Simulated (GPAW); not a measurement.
# Work function of 1T-SbSeBr monolayer at several levels, part 2 of 2

How far do functional and basis move the work function of 1T-SbSeBr monolayer? Where a layer proves gapped, the work function hangs on where the smearing puts the Fermi level, and the band edges take its place.

GPAW 26.7.0; GPAW, PAW setups; layer in a repeated cell with vacuum, relaxation of atoms and in-plane cell (the session's first sound run).

So far, upper work function (eV): step 3 (the slab's potential, PBE, GPAW) 5.11; step 4 (GPAW, PAW setups) 5.30; step 5 (revPBE) 4.99; step 6 (RPBE) 4.98.

## Step 7: Self-consistent run: xc = "vdW-DF2"

Level of this step: GPAW, PAW setups; slab in vacuum (GPAW).

The same geometry under vdW-DF2, to see how far the functional moves the levels against the vacuum (the van der Waals functionals take revPBE setups).

The input, run.py:

```python
import json
import numpy as np
from ase import Atoms
from gpaw import GPAW, PW

slab = Atoms(
    ['Br', 'Sb', 'Se'],
    positions=[
        [2.03688, 1.17599, 8.00000],
        [0.00000, 0.00000, 9.88844],
        [-0.00000, 2.35198, 11.41798]],
    cell=[[4.07376, 0.0, 0.0], [-2.03688, 3.52797, 0.0], [0.0, 0.0, 19.418]],
    pbc=[True, True, False])

slab.calc = GPAW(mode=PW(400), xc='vdW-DF2', kpts={'size': (9, 9, 1), 'gamma': True},
                 occupations={'name': 'fermi-dirac', 'width': 0.05}, nbands='160%',
                 convergence={'density': 1e-05}, maxiter=200,
                 poissonsolver={'dipolelayer': 'xy'},
                 symmetry={'tolerance': 1e-3}, txt='slab.txt')
result = {}
energy = slab.get_potential_energy()
fermi = slab.calc.get_fermi_level()
v = slab.calc.get_electrostatic_potential().mean((0, 1)) - fermi
n = slab.calc.get_pseudo_density().mean((0, 1))
L = slab.cell[2, 2]
z = np.arange(len(v)) * L / len(v)
low, high = slab.positions[:, 2].min(), slab.positions[:, 2].max()
below, above = np.interp([low - 5.8, high + 5.8], z, v)
slopes = [np.interp(x, z, np.gradient(v, z)) for x in (low - 5.8, high + 5.8)]
eps = np.array([[slab.calc.get_eigenvalues(k, s) for k in range(len(slab.calc.get_ibz_k_points()))]
                for s in range(slab.calc.get_number_of_spins())]) - fermi
top, bottom = eps[eps < 0].max(), eps[eps > 0].min()
dipole = slab.get_dipole_moment()[2]
print(f'energy {energy:.4f} eV, Fermi level {fermi:.4f} eV, dipole {dipole:.5f} e A')
print(f'potential 5.8 A off the faces, from the Fermi level: lower {below:.4f} eV, upper {above:.4f} eV')
print(f'slope of the potential there: lower {slopes[0]:.5f}, upper {slopes[1]:.5f} eV/A')
print(f'nearest levels on the mesh: {top:.4f} and {bottom:.4f} eV')
print('magnetic moment', round(slab.get_magnetic_moment(), 3))
result.update(energy=energy, fermi=fermi, dipole=dipole, below=below, above=above, slopes=slopes, edges=[top, bottom],
              z=z.tolist(), v=v.tolist(), n=n.tolist(), positions=slab.positions.tolist(),
              forces=slab.get_forces(apply_constraint=False).tolist(), moments=slab.get_magnetic_moments().tolist())
json.dump(result, open('result.json', 'w'))
```

Run with:

```
OMP_NUM_THREADS=1 OPENBLAS_NUM_THREADS=1 python run.py
```

The program printed:

```text
energy -246.3615 eV, Fermi level -2.4741 eV, dipole 0.03993 e A
potential 5.8 A off the faces, from the Fermi level: lower 5.9630 eV, upper 5.4623 eV
slope of the potential there: lower -0.00007, upper 0.00013 eV/A
nearest levels on the mesh: -0.6625 and 0.5640 eV
magnetic moment 0.0
```

Run time: 38 s. Hardware: 1 thread of Arm Neoverse V1, shared host; peak memory 0.4 GiB.

This step gave:

| Quantity | Value |
| --- | --- |
| dipole along the normal | 0.03993 e·Å |
| levels nearest the Fermi level on the mesh | -0.6625, 0.5640 eV from the Fermi level |
| upper work function | 5.462 eV |
| lower work function | 5.963 eV |
| upper ionisation energy | 6.125 eV |

The electrostatic potential energy of an electron (without an applied field's), less the Fermi level, planar mean by z:

z (Å), electrostatic potential energy of an electron (without an applied field's), less the Fermi level, planar mean (eV) and a bar from the least value:
```
        0        5.7 ##############################
        1        6.0 ##############################
        2        6.0 ##############################
        3        6.0 ##############################
        4        6.0 ##############################
        5        6.0 ##############################
        6        5.9 ##############################
        7        4.2 ###########################
        8       -9.4 #######
        9       -1.3 ###################
       10      -14.0 
       11       -6.9 ###########
       12       -1.1 ###################
       13        5.1 #############################
       14        5.4 #############################
       15        5.5 #############################
       16        5.5 #############################
       17        5.5 #############################
       18        5.5 #############################
       19        5.5 #############################
```

The highest filled level lies 0.662 eV under the Fermi level, so the ionisation energy from the upper face is 5.462 + 0.662 = 6.125 eV, against 5.751 eV in the base run.

## Step 8: Self-consistent run: xc = "LDA"

The same geometry under LDA, to see how far the functional moves the levels against the vacuum.

Edit run.py of step 7 so:

```diff
@@ -14,3 +14,3 @@
 
-slab.calc = GPAW(mode=PW(400), xc='vdW-DF2', kpts={'size': (9, 9, 1), 'gamma': True},
+slab.calc = GPAW(mode=PW(400), xc='LDA', kpts={'size': (9, 9, 1), 'gamma': True},
                  occupations={'name': 'fermi-dirac', 'width': 0.05}, nbands='160%',
```

The program printed:

```text
energy -12.2208 eV, Fermi level -2.5487 eV, dipole 0.03887 e A
potential 5.8 A off the faces, from the Fermi level: lower 5.8962 eV, upper 5.4089 eV
slope of the potential there: lower -0.00005, upper 0.00006 eV/A
nearest levels on the mesh: -0.5909 and 0.4924 eV
magnetic moment 0.0
```

Elapsed: 27 s, on 1 thread; peak memory 0.21 GiB.

Numbers from this step:

- dipole along the normal: 0.03887 e·Å
- levels nearest the Fermi level on the mesh: -0.5909, 0.4924 eV from the Fermi level
- upper work function: 5.409 eV
- lower work function: 5.896 eV
- upper ionisation energy: 6.000 eV

The highest filled level lies 0.591 eV under the Fermi level, so the ionisation energy from the upper face is 5.409 + 0.591 = 6.000 eV, against 5.751 eV in the base run.

## Step 9: Real-space grid: mode = "fd"

A real-space grid is a second complete basis, so it checks the plane-wave result.

Edit run.py of step 8 so:

```diff
@@ -3,3 +3,3 @@
 from ase import Atoms
-from gpaw import GPAW, PW
+from gpaw import GPAW
 
@@ -14,3 +14,3 @@
 
-slab.calc = GPAW(mode=PW(400), xc='LDA', kpts={'size': (9, 9, 1), 'gamma': True},
+slab.calc = GPAW(mode='fd', h=0.18, xc='PBE', kpts={'size': (9, 9, 1), 'gamma': True},
                  occupations={'name': 'fermi-dirac', 'width': 0.05}, nbands='160%',
```

The program printed:

```text
energy -10.8097 eV, Fermi level -5.3498 eV, dipole 0.03887 e A
potential 5.8 A off the faces, from the Fermi level: lower 5.5939 eV, upper 5.1056 eV
slope of the potential there: lower -0.00000, upper 0.00001 eV/A
nearest levels on the mesh: -0.6429 and 0.5436 eV
magnetic moment 0.0
```

The job ended after 97 s (1 thread; peak memory 0.51 GiB).

Numbers from this step:

```
levels nearest the Fermi level on the mesh : -0.6429, 0.5436 eV from the Fermi level
upper work function                        : 5.106 eV
lower work function                        : 5.594 eV
upper ionisation energy                    : 5.748 eV
```

The highest filled level lies 0.643 eV under the Fermi level, so the ionisation energy from the upper face is 5.106 + 0.643 = 5.748 eV, against 5.751 eV in the base run.

## Step 10: Atomic orbitals: mode = "lcao"

Atom-centred orbitals end a few angstrom from the surface, which tests how much the density's tail matters.

Edit run.py of step 9 so:

```diff
@@ -14,4 +14,4 @@
 
-slab.calc = GPAW(mode='fd', h=0.18, xc='PBE', kpts={'size': (9, 9, 1), 'gamma': True},
-                 occupations={'name': 'fermi-dirac', 'width': 0.05}, nbands='160%',
+slab.calc = GPAW(mode='lcao', basis='dzp', h=0.18, xc='PBE', kpts={'size': (9, 9, 1), 'gamma': True},
+                 occupations={'name': 'fermi-dirac', 'width': 0.05}, nbands='120%',
                  convergence={'density': 1e-05}, maxiter=200,
```

The program printed:

```text
energy -9.8124 eV, Fermi level -5.1307 eV, dipole 0.03439 e A
potential 5.8 A off the faces, from the Fermi level: lower 5.3466 eV, upper 4.9148 eV
slope of the potential there: lower -0.00000, upper -0.00000 eV/A
nearest levels on the mesh: -0.6609 and 0.5575 eV
magnetic moment 0.0
```

Run time: 20 s. Hardware: 1 thread; peak memory 0.28 GiB.

This step gave:

| Item | Value |
| --- | --- |
| dipole along the normal | 0.03439 e·Å |
| levels nearest the Fermi level on the mesh | -0.6609, 0.5575 eV from the Fermi level |
| upper work function | 4.915 eV |
| lower work function | 5.347 eV |
| upper ionisation energy | 5.576 eV |

The highest filled level lies 0.661 eV under the Fermi level, so the ionisation energy from the upper face is 4.915 + 0.661 = 5.576 eV, against 5.751 eV in the base run.

## Step 11: All levels side by side

Times are for 1 thread of Arm Neoverse V1, shared host. The series side by side:

| no. | run | upper ionisation energy (eV) | time | memory (GiB) |
| --- | --- | --- | --- | --- |
| 1 | pw | 5.751 | 26 s | 0.22 |
| 2 | optPBE vdW | 5.969 | 37 s | 0.4 |
| 3 | revPBE | 5.660 | 26 s | 0.22 |
| 4 | RPBE | 5.662 | 26 s | 0.22 |
| 5 | vdW DF2 | 6.125 | 38 s | 0.4 |
| 6 | LDA | 6.000 | 27 s | 0.21 |
| 7 | fd | 5.748 | 97 s | 0.51 |
| 8 | lcao | 5.576 | 20 s | 0.28 |

## Step 12: Side by side

Results and costs are gathered.

This step: comparison of work functions, dipole and cost (GPAW 26.7.0).

Ladder, by row:

| step | code | work function, upper (eV) | work function, lower (eV) | dipole (e Å) | wall time (s) | peak memory (GiB) | threads |
| --- | --- | --- | --- | --- | --- | --- | --- |
| pw | GPAW | 5.107 | 5.594 | 0.03882 | 25.89 | 0.22 | 1 |
| optPBE-vdW | GPAW | 5.301 | 5.791 | 0.03902 | 36.55 | 0.4 | 1 |
| revPBE | GPAW | 4.989 | 5.479 | 0.03903 | 25.85 | 0.22 | 1 |
| RPBE | GPAW | 4.985 | 5.477 | 0.03927 | 26.07 | 0.22 | 1 |
| vdW-DF2 | GPAW | 5.462 | 5.963 | 0.03993 | 38.44 | 0.4 | 1 |
| LDA | GPAW | 5.409 | 5.896 | 0.03886 | 26.81 | 0.21 | 1 |
| fd | GPAW | 5.106 | 5.594 | 0.03887 | 97.25 | 0.51 | 1 |
| lcao | GPAW | 4.915 | 5.347 | 0.03439 | 19.97 | 0.28 | 1 |

## Step 13: Outcome

```yaml
work_function_upper_and_lower_face_fermi_level_placed_in_the_gap_by_the_smearing: 5.107 and 5.594 eV
ionisation_energy_from_the_upper_face_highest_filled_level_on_the_mesh: 5.75 eV
electron_affinity_from_the_upper_face_lowest_empty_kohn_sham_level_on_the_mesh: 4.56 eV
dipole_along_the_normal: 0.0388 e Å
```

With plane waves and PBE the ionisation energy from the upper face is 5.75 eV and the Kohn-Sham electron affinity 4.56 eV. The two faces differ by 0.49 eV, the step that the slab's dipole makes (e p/(ε0 A) gives 0.49 eV), so the dipole layer is needed. The levels nearest the Fermi level on the mesh lie 1.19 eV apart, so the slab is gapped there: the smearing puts the Fermi level inside the gap, and from either face the ionisation energy is the work function plus 0.64 eV. Both are Kohn-Sham levels on the mesh, and semilocal gaps are too small, so the affinity tends to come out too large and the ionisation energy too small. Work functions of a gapped slab move with the place of the Fermi level in the gap; over the runs without a planted fault the highest filled level on the mesh lies 5.58 (lcao) to 6.12 eV (vdW-DF2) under the upper vacuum level. With elements this heavy, spin-orbit coupling can move band edges by tenths of an eV. The relaxation of atoms and cell ran in a fully periodic cell without the dipole layer, so the atoms of this polar layer felt a small spurious field. The layer's cell and atoms come from the relaxation; spin-orbit coupling and temperature are left out.

[Logs are printed without paths, hosts, clocks, repeated set-up lines and the standing remarks that a program may print on its own settings, such as how far it seeks lower states.]

[Hosts, paths, dates, database ids (printed as entryN), source tags and the programs' standing remarks are cut or masked in the printed files.]
